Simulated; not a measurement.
# Simulated STM of Rh(100)-c(2x2)-I, top site, part 2 of 3

Aim: Tersoff-Hamann images and vacuum spectra of Rh(100)-c(2x2)-I, top site.

Plane-wave DFT, PBE, built-in PAW (the session's first sound run).

So far, work function, upper face (eV): step 2 (relaxing the slab) 4.90.

## 3. Band densities for the images

This step: plane-wave DFT, PBE, built-in PAW; Tersoff-Hamann images.

In the Tersoff-Hamann model the current follows the density of the states between the Fermi level and the bias, at the tip's place. That density is a faint tail, so the mesh is dense, empty bands are added and converged tightly, and narrow windows give the spectrum.

input.yaml reads:

```yaml
crystal:
  lattice:
    - [3.8, 0.0, 0.0]
    - [0.0, 3.8, 0.0]
    - [0.0, 0.0, 25.5656489666]
  atoms:
    - { symbol: Rh, position: [0.0, 0.5, 0.3324773805] }
    - { symbol: Rh, position: [0.5, 0.0, 0.3324773805] }
    - { symbol: Rh, position: [0.0, 0.0, 0.4067958538] }
    - { symbol: Rh, position: [0.5, 0.5, 0.4067958538] }
    - { symbol: Rh, position: [0.0, 0.5, 0.4826286559] }
    - { symbol: Rh, position: [0.5, 0.0, 0.4826286559] }
    - { symbol: Rh, position: [0.0, 0.0, 0.5566153518] }
    - { symbol: Rh, position: [0.5, 0.5, 0.5557186925] }
    - { symbol: I, position: [0.0, 0.0, 0.6558093365] }
kpoints:
  mp_grid: { grid: [16, 16, 1] }
hamiltonian:
  xc: pbe
scf:
  occupations: { method: fermi_dirac, width: 0.05 }
  convergence: { dr2_threshold: 1.0e-09 }
  n_extra_bands: 20
efield:
  axis: 3
  dipole_correction: true
  ramp_position: 0.97
  ramp_width: 0.06
output:
  band_densities:
    - { e_range: [-0.2, 0] }
    - { e_range: [-0.7, 0] }
    - { e_range: [-1.5, 0] }
    - { e_range: [0, 0.2] }
    - { e_range: [0, 0.7] }
    - { e_range: [0, 1.5] }
    - { e_range: [-2.0, -1.8] }
    - { e_range: [-1.8, -1.6] }
    - { e_range: [-1.6, -1.4] }
    - { e_range: [-1.4, -1.2] }
    - { e_range: [-1.2, -1.0] }
    - { e_range: [-1.0, -0.8] }
    - { e_range: [-0.8, -0.6] }
    - { e_range: [-0.6, -0.4] }
    - { e_range: [-0.4, -0.2] }
    - { e_range: [0.2, 0.4] }
    - { e_range: [0.4, 0.6] }
    - { e_range: [0.6, 0.8] }
    - { e_range: [0.8, 1.0] }
    - { e_range: [1.0, 1.2] }
    - { e_range: [1.2, 1.4] }
    - { e_range: [1.4, 1.6] }
    - { e_range: [1.6, 1.8] }
    - { e_range: [1.8, 2.0] }
  band_residual_tolerance: 0.0001
  dos: { projected: true, e_range: [-5, 4] }
  write_potential: true
  write_density: true
  volumetric_format: npy
```

Run with:

```
$ dft run input.yaml --threads 4 --pin off --max-ram 6144MiB --backend cpu --events-out ev --progress --plain --runs-dir out
```

Numbers of over 12 decimals in the logs are rounded to 6 here.

Log:

```text
[...]
Crystal: 9 atoms, lattice volume = 369.168 Å³
Basis set: ecut = 420 eV, 7205 PW (Γ)
Bands: 97, of which v1, the nominal top of the filled ones, is band 77 counted from 1 (76 counted from 0)
Symmetry: 8 space group operations
[...]
k-points: 45 of 256
[...]
SCF iter   1: F=—  HF=-58732.863138 eV  |F-HF|=—  |Δ(HF+E_count)|=         —  Δρ=1.44e-2  dr2=1.24e1  ethr=1.77e-3  p=0.036 e·Å  D=1.78e-2 V/Å  ΔV_dip=-0.46 eV  dr2_dipole=5.05e0  V_vac-E_F(+/−)=4.45/4.90 eV  ⟨swp⟩=8.3  Hψ=20356  notcnv=0  defer=163
[...]
SCF iter  12: F=-58732.713935 eV  HF=-58732.713935 eV  |F-HF|=5.31e-10  |Δ(HF+E_count)|=   8.11e-9  Δρ=2.56e-7  dr2=4.40e-10  ethr=1.00e-12  p=0.019 e·Å  D=9.32e-3 V/Å  ΔV_dip=-0.24 eV  dr2_dipole=4.57e-12  V_vac-E_F(+/−)=4.90/5.14 eV  ⟨swp⟩=18.6  Hψ=18237  notcnv=0
SCF 1 converged in 12 iterations: F = -58732.713935 eV  dr2 = 4.40e-10
[...]
WARN: The output density's exchange-correlation potential varies sharply where the density is thin. Do not read a vacuum level from v_tot or v_xc, or from such a field of the output density. On a cell that repeats whose density bears no net charge and no dipole along the vacuum's axis use v_es (v_loc + v_h of the components); under efield.dipole_correction with no amplitude use v_es + v_field, which holds any externa [...]
SCF converged after 12 iterations
Free energy (F): -58732.713935 eV
[...]
Internal energy: -58732.573024 eV  (E = F + TS)
E sigma→0 (E₀):  -58732.643480 eV
Entropy (-TS):   -0.140911 eV (-15.657 meV/atom)
Fermi energy:    4.343824 eV
Dipole field:    D = 0.009315 V/Å  (p = 0.019003 e·Å, saw-weighted, corrected)
Work function:   Φ+ = 4.8977 eV   Φ− = 5.1358 eV
[...]
--- Band table (eV; the first three rows and the last of 45) ---
  k-point 0: bands = [... 73 lower, 4.5857, 4.5857, 4.6174, 4.7629, 4.9573, 5.0579, 5.0579, 5.3113, ... 16 higher]
  k-point 1: bands = [... 73 lower, 4.5738, 4.5765, 4.6085, 4.7004, 4.9080, 4.9772, 5.0549, 5.2113, ... 16 higher]
  k-point 2: bands = [... 73 lower, 4.4293, 4.5204, 4.5586, 4.6914, 4.7796, 4.9030, 5.0470, 5.0922, ... 16 higher]
  k-point 44: bands = [... 73 lower, 4.1140, 4.1755, 4.1755, 4.5863, 4.7022, 4.7022, 4.7531, 4.7919, ... 16 higher]
--- Band densities, each state counted as filled ---
  window                                       electrons  max residual (eV)  cut levels
  e_range: [-0.2, 0]                            3.671875             4.3e-6           0
  e_range: [-0.7, 0]                           10.765625             4.3e-6           0
  e_range: [-1.5, 0]                           21.492188             4.3e-6           0
  e_range: [0, 0.2]                             2.679688             2.8e-5           0
  e_range: [0, 0.7]                            10.367188             5.0e-5           0
  e_range: [0, 1.5]                            13.828125             5.0e-5           0
  e_range: [-2, -1.8]                           2.335938             2.1e-6           0
  e_range: [-1.8, -1.6]                         2.554688             2.6e-6           0
  e_range: [-1.6, -1.4]                         3.421875             2.4e-6           0
  e_range: [-1.4, -1.2]                         2.414062             2.9e-6           0
  e_range: [-1.2, -1]                           2.875000             2.6e-6           0
  e_range: [-1, -0.8]                           2.359375             2.6e-6           0
  e_range: [-0.8, -0.6]                         3.265625             2.5e-6           0
  e_range: [-0.6, -0.4]                         2.632812             2.6e-6           0
  e_range: [-0.4, -0.2]                         2.539062             2.9e-6           0
  e_range: [0.2, 0.4]                           3.156250             3.6e-5           0
  e_range: [0.4, 0.6]                           2.898438             4.2e-5           0
  e_range: [0.6, 0.8]                           2.929688             5.0e-5           0
  e_range: [0.8, 1]                             0.757812             4.0e-5           0
  e_range: [1, 1.2]                             0.570312             4.7e-5           0
  e_range: [1.2, 1.4]                           0.578125             3.3e-5           0
  e_range: [1.4, 1.6]                           0.484375             3.3e-5           0
  e_range: [1.6, 1.8]                           0.328125             4.0e-5           0
  e_range: [1.8, 2]                             0.562500             3.0e-5           0
```

Elapsed: 50 s, on 4 threads of AMD EPYC 7B13 (Zen 3), shared host; peak memory 2.1 GiB.

The column dr2 measures how far the density is from self-consistency, as an energy; F and HF (Harris–Foulkes) agree once it is small.

Numbers from this step:

| Quantity | Value |
| --- | --- |
| energy at zero smearing | -58732.6435 eV |
| work function, upper face | 4.898 eV |
| work function, lower face | 5.136 eV |
| dipole along the normal | 0.01900 e·Å |
| decay constant at -0.2 V | 1.297 Å⁻¹ |
| decay constant at -0.7 V | 1.274 Å⁻¹ |
| decay constant at -1.5 V | 1.314 Å⁻¹ |
| decay constant at +0.2 V | 1.229 Å⁻¹ |
| decay constant at +0.7 V | 1.203 Å⁻¹ |
| decay constant at +1.5 V | 1.133 Å⁻¹ |
| step between the vacuum levels | -0.2381 eV |

Tip height over the top atom over a1 and a2. Constant current at the density 8.709e-05 e/Å^3, sample bias +0.7 V.

Ten even steps from '_' (2.46 Å) to '@' (3.27 Å):
```
@@@@@@@@@@@@%%%%####****++++++++****####%%%%@@@@@@@@@@
@@@@@@@@@@%%%%%%####**++++++++++++**####%%%%%%@@@@@@@@
@@@@@@@@@@%%%%####****++++++++++++****####%%%%@@@@@@@@
@@@@@@@@%%%%%%####**++++++====++++++**####%%%%%%@@@@@@
@@@@%%%%%%%%####****++++========++++****####%%%%%%%%@@
%%%%%%%%%%####****++++====----====++++****####%%%%%%%%
%%%%%%######****++++====--------====++++****######%%%%
##########****++++====----::::----====++++****########
######******++++====--::::::::::::--====++++******####
********++++++====--::::........::::--====++++++******
****++++++++====--::::....____....::::--====++++++++**
++++++++++====----::....________....::----====++++++++
++++++++====----::::..____________..::::----====++++++
++++++++====----::::..____________..::::----====++++++
++++++++++====----::....________....::----====++++++++
****++++++++====--::::....____....::::--====++++++++**
********++++++====--::::........::::--====++++++******
######******++++====--::::::::::::--====++++******####
##########****++++====----::::----====++++****########
%%%%%%######****++++====--------====++++****######%%%%
%%%%%%%%%%####****++++====----====++++****####%%%%%%%%
@@@@%%%%%%%%####****++++========++++****####%%%%%%%%@@
@@@@@@@@%%%%%%####**++++++====++++++**####%%%%%%@@@@@@
@@@@@@@@@@%%%%####****++++++++++++****####%%%%@@@@@@@@
@@@@@@@@@@%%%%%%####**++++++++++++**####%%%%%%@@@@@@@@
@@@@@@@@@@@@%%%%####****++++++++****####%%%%@@@@@@@@@@
@@@@@@@@@@@@%%%%####****++++++++****####%%%%@@@@@@@@@@
```
Columns: a1 from 0 to 0.963; rows upwards: a2 from 0 to 0.963.

Tip height over the top atom over a1 and a2. Constant current at the density 1.829e-04 e/Å^3, sample bias +1.5 V.

Values in Å, 12 rows by 16 columns, each cell a mean:
```
3.28 3.26 3.24 3.18 3.12 3.04 2.96 2.89 2.87 2.91 2.99 3.07 3.15 3.21 3.25 3.27
3.24 3.22 3.19 3.14 3.08 3.00 2.91 2.84 2.83 2.87 2.95 3.03 3.10 3.17 3.21 3.23
3.17 3.15 3.12 3.07 3.00 2.92 2.83 2.76 2.74 2.78 2.87 2.95 3.03 3.10 3.14 3.16
3.07 3.06 3.02 2.97 2.90 2.81 2.71 2.64 2.62 2.67 2.75 2.84 2.93 3.00 3.04 3.06
2.96 2.94 2.91 2.85 2.77 2.68 2.58 2.50 2.48 2.53 2.62 2.72 2.81 2.88 2.92 2.95
2.89 2.87 2.84 2.78 2.70 2.60 2.49 2.41 2.38 2.44 2.54 2.64 2.73 2.81 2.85 2.88
2.91 2.90 2.86 2.80 2.72 2.63 2.52 2.44 2.41 2.47 2.57 2.66 2.75 2.83 2.88 2.90
3.01 2.99 2.96 2.90 2.82 2.74 2.64 2.56 2.54 2.58 2.68 2.77 2.86 2.93 2.97 3.00
3.12 3.10 3.07 3.02 2.95 2.86 2.77 2.70 2.68 2.72 2.81 2.90 2.98 3.04 3.09 3.11
3.20 3.19 3.16 3.11 3.04 2.96 2.87 2.80 2.78 2.82 2.91 2.99 3.07 3.13 3.17 3.20
3.26 3.25 3.22 3.17 3.10 3.02 2.93 2.87 2.85 2.89 2.97 3.05 3.13 3.19 3.23 3.25
3.29 3.27 3.24 3.19 3.13 3.05 2.96 2.90 2.88 2.92 3.00 3.08 3.15 3.22 3.26 3.28
```
Columns: a1 from 0 to 0.963; rows upwards: a2 from 0 to 0.963.

Tip height over the top atom over a1 and a2. Constant current at the density 2.063e-05 e/Å^3, sample bias -0.2 V.

Ten even steps from '0' (2.63 Å) to '9' (3.11 Å):
```
999999999888777788899999999
999999998887777778889999999
999999998887777778889999999
999999988877666677888999999
999999888776666667788899999
999998887766555566778889999
999988877655544555677888999
998888776554433445567788889
888887765543322334556778888
888877655432222223455677888
887776654322111122345667778
777766554321000012345566777
777766543221000012234566777
777766543221000012234566777
777766554321000012345566777
887776654322111122345667778
888877655432222223455677888
888887765543322334556778888
998888776554433445567788889
999988877655544555677888999
999998887766555566778889999
999999888776666667788899999
999999988877666677888999999
999999998887777778889999999
999999998887777778889999999
999999999888777788899999999
999999999888777788899999999
```
Columns: a1 from 0 to 0.963; rows upwards: a2 from 0 to 0.963.

Tip height over the top atom over a1 and a2. Constant current at the density 1.872e-06 e/Å^3, sample bias -1.5 V.

Ten even steps from '_' (4.42 Å) to '@' (4.55 Å):
```
@@@@@@@@@@@@%%%%####****************####%%%%@@@@@@@@@@
@@@@@@@@@@%%%%%%####****************####%%%%%%@@@@@@@@
@@@@@@@@@@%%%%####******++++++++******####%%%%@@@@@@@@
@@@@@@@@%%%%####******++++++++++++******####%%%%@@@@@@
@@@@%%%%%%####****++++++========++++++****####%%%%%%@@
%%%%%%%%######**++++================++++**######%%%%%%
%%%%%%####****++++====------------====++++****####%%%%
########****++++====----::::::::----====++++****######
######****++++====--::::::....::::::--====++++****####
##********++====--::::............::::--====++********
********++++==----::....________....::----==++++******
******++++====--::::..____________..::::--====++++****
******++++====--::....____________....::--====++++****
******++++====--::....____________....::--====++++****
******++++====--::::..____________..::::--====++++****
********++++==----::....________....::----==++++******
##********++====--::::............::::--====++********
######****++++====--::::::....::::::--====++++****####
########****++++====----::::::::----====++++****######
%%%%%%####****++++====------------====++++****####%%%%
%%%%%%%%######**++++================++++**######%%%%%%
@@@@%%%%%%####****++++++========++++++****####%%%%%%@@
@@@@@@@@%%%%####******++++++++++++******####%%%%@@@@@@
@@@@@@@@@@%%%%####******++++++++******####%%%%@@@@@@@@
@@@@@@@@@@%%%%%%####****************####%%%%%%@@@@@@@@
@@@@@@@@@@@@%%%%####****************####%%%%@@@@@@@@@@
@@@@@@@@@@@@%%%%######************######%%%%@@@@@@@@@@
```
Columns: a1 from 0 to 0.963; rows upwards: a2 from 0 to 0.963.

Density over a1 and a2. Constant height 4.5 Å over the top atom, sample bias -1.5 V.

Ten even steps from '0' (1.53 × 1e-6 e/Å³) to '9' (2.16 × 1e-6 e/Å³):
```
999998877666555566677889999
999998877665555556677889999
999988776655555555667788999
999888766555444455566788899
888887765544444444556778888
888777655443333334455677788
777766554433222233445566777
777665544322222222344556677
666655443221111112234455666
666554432211100111223445566
665554332110000001123345556
555544322110000001122344555
555544322100000000122344555
555544322100000000122344555
555544322110000001122344555
665554332110000001123345556
666554432211100111223445566
666655443221111112234455666
777665544322222222344556677
777766554433222233445566777
888777655443333334455677788
888887765544444444556778888
999888766555444455566788899
999988776655555555667788999
999998877665555556677889999
999998877666555566677889999
999998877666555566677889999
```
Columns: a1 from 0 to 0.963; rows upwards: a2 from 0 to 0.963.

Table of local density of states 4 A over the top atom by energy, zero at the Fermi level; values in e/(Å³ eV):

| energy (eV) | mean over the cell | over I (atom 9) |
| --- | --- | --- |
| -1.90 | 1.1e-6 | 2.5e-6 |
| -1.70 | 1.2e-6 | 7.7e-7 |
| -1.50 | 2.8e-6 | 4.9e-6 |
| -1.30 | 2.1e-6 | 1.5e-6 |
| -1.10 | 3.2e-6 | 3.8e-6 |
| -0.90 | 3.6e-6 | 4.2e-6 |
| -0.70 | 5.0e-6 | 5.7e-6 |
| -0.50 | 5.0e-6 | 5.8e-6 |
| -0.30 | 6.6e-6 | 8.1e-6 |
| -0.10 | 7.6e-6 | 9.5e-6 |
| 0.10 | 6.0e-6 | 8.4e-6 |
| 0.30 | 1.8e-5 | 2.8e-5 |
| 0.50 | 9.2e-6 | 1.5e-5 |
| 0.70 | 1.1e-5 | 2.2e-5 |
| 0.90 | 1.8e-5 | 2.9e-5 |
| 1.10 | 1.7e-5 | 2.6e-5 |
| 1.30 | 1.0e-5 | 1.3e-5 |
| 1.50 | 1.8e-5 | 2.7e-5 |
| 1.70 | 1.9e-5 | 3.2e-5 |
| 1.90 | 2.9e-5 | 4.5e-5 |

States from -0.7 to 0 eV. Planar mean of the window's density against height over the top atom:

| height over the top atom (Å) | planar mean of the window's density (e/Å³) |
| --- | --- |
| 1.50 | 0.00304 |
| 1.75 | 0.00155 |
| 2.00 | 7.9e-4 |
| 2.25 | 4.1e-4 |
| 2.50 | 2.1e-4 |
| 2.75 | 1.1e-4 |
| 3.00 | 5.8e-5 |
| 3.25 | 3.0e-5 |
| 3.50 | 1.6e-5 |
| 3.75 | 8.4e-6 |
| 4.00 | 4.5e-6 |
| 4.25 | 2.4e-6 |
| 4.50 | 1.3e-6 |
| 4.75 | 6.7e-7 |
| 5.00 | 3.5e-7 |
| 5.25 | 1.9e-7 |
| 5.50 | 1.0e-7 |
| 5.75 | 5.4e-8 |
| 6.00 | 2.9e-8 |
| 6.25 | 1.6e-8 |
| 6.50 | 8.4e-9 |
| 6.75 | 4.5e-9 |
| 7.00 | 2.5e-9 |

Projected DOS per atom over height of the atomic layer and energy from the Fermi level. Layers: Rh2 Rh2 Rh2 Rh2 I from below.

Values in states/eV, 22 rows by 5 columns, each cell a mean:
```
0.15 0.20 0.18 0.19 0.06
0.13 0.17 0.18 0.16 0.05
0.29 0.27 0.25 0.30 0.10
0.13 0.16 0.14 0.14 0.06
0.31 0.28 0.23 0.32 0.14
0.23 0.20 0.18 0.21 0.11
0.42 0.25 0.23 0.38 0.13
0.71 0.70 0.65 0.68 0.20
1.64 1.96 2.02 1.65 0.45
2.24 1.63 1.62 1.93 1.16
2.00 1.27 1.11 1.82 0.78
2.25 1.53 1.22 1.82 0.92
1.82 1.29 1.22 1.54 1.01
2.50 1.41 1.28 1.85 0.81
1.89 0.79 0.92 1.53 0.99
2.05 1.71 2.05 2.19 1.34
1.67 1.84 2.10 1.34 0.70
1.16 1.36 1.59 1.20 1.42
1.25 1.30 1.09 1.55 1.73
1.50 1.63 1.13 1.85 1.40
1.39 1.78 1.47 1.72 0.64
0.81 1.66 1.81 1.13 0.21
```
Columns: height of the atomic layer (Å) from 8.5 to 16.8 (not evenly spaced); rows upwards: energy from the Fermi level (eV) from -4.97 to 3.92.

Band density in the ca plane at fractional y = 0.000, with atoms of Rh and I within 0.2 Å of it.

Values in Å⁻³, 6 rows by 16 columns, each cell a mean:
```
0.01 0.01 0.06 0.10 0.00 0.00 0.14 0.12 0.01 0.02 0.01 0.00 0.00 0.00 0.00 0.00
0.03 0.04 0.01 0.02 0.02 0.03 0.02 0.02 0.01 0.02 0.01 0.00 0.00 0.00 0.00 0.00
0.12 0.22 0.01 0.00 0.10 0.11 0.01 0.00 0.00 0.01 0.00 0.00 0.00 0.00 0.00 0.00
0.10 0.15 0.01 0.00 0.07 0.08 0.01 0.00 0.00 0.01 0.00 0.00 0.00 0.00 0.00 0.00
0.02 0.02 0.02 0.04 0.01 0.01 0.04 0.04 0.01 0.03 0.01 0.00 0.00 0.00 0.00 0.00
0.00 0.01 0.08 0.13 0.00 0.00 0.17 0.14 0.01 0.01 0.01 0.00 0.00 0.00 0.00 0.00
```
Columns run along c (16.0 Å, from fractional 0.29 to 0.92 of the cell), rows up along a (3.8 Å). Atoms in or near the plane, at fractional coordinates: Rh at (0.33, 0.50), Rh at (0.41, 0.00), Rh at (0.48, 0.50), Rh at (0.56, 0.00), I at (0.66, 0.00).

Band density in the ca plane at fractional y = 0.000, with atoms of Rh and I within 0.2 Å of it.

Values in units of 1e-1 Å⁻³, 6 rows by 16 columns, each cell a mean:
```
0.2 0.2 1.9 3.1 0.2 0.1 3.8 3.1 0.2 0.5 0.2 0.0 0.0 0.0 0.0 0.0
1.0 1.7 0.3 0.5 0.7 0.8 0.6 0.6 0.2 0.6 0.2 0.0 0.0 0.0 0.0 0.0
3.9 7.1 0.5 0.1 2.7 3.2 0.2 0.1 0.0 0.1 0.1 0.0 0.0 0.0 0.0 0.0
2.9 5.3 0.4 0.1 2.0 2.3 0.2 0.1 0.1 0.2 0.1 0.0 0.0 0.0 0.0 0.0
0.6 0.8 0.7 1.1 0.4 0.4 1.3 1.2 0.2 0.7 0.3 0.0 0.0 0.0 0.0 0.0
0.1 0.1 2.7 4.0 0.2 0.1 4.3 3.5 0.1 0.4 0.1 0.0 0.0 0.0 0.0 0.0
```
Columns run along c (16.0 Å, from fractional 0.29 to 0.92 of the cell), rows up along a (3.8 Å). Atoms in or near the plane, at fractional coordinates: Rh at (0.33, 0.50), Rh at (0.41, 0.00), Rh at (0.48, 0.50), Rh at (0.56, 0.00), I at (0.66, 0.00).

(Continued in part 3 of 3.)

[Logs are printed without paths, hosts, clocks, repeated set-up lines and the standing remarks that a program may print on its own settings, such as how far it seeks lower states.]

[Hosts, paths, dates, database ids (printed as entryN), source tags and the programs' standing remarks are cut or masked in the printed files.]
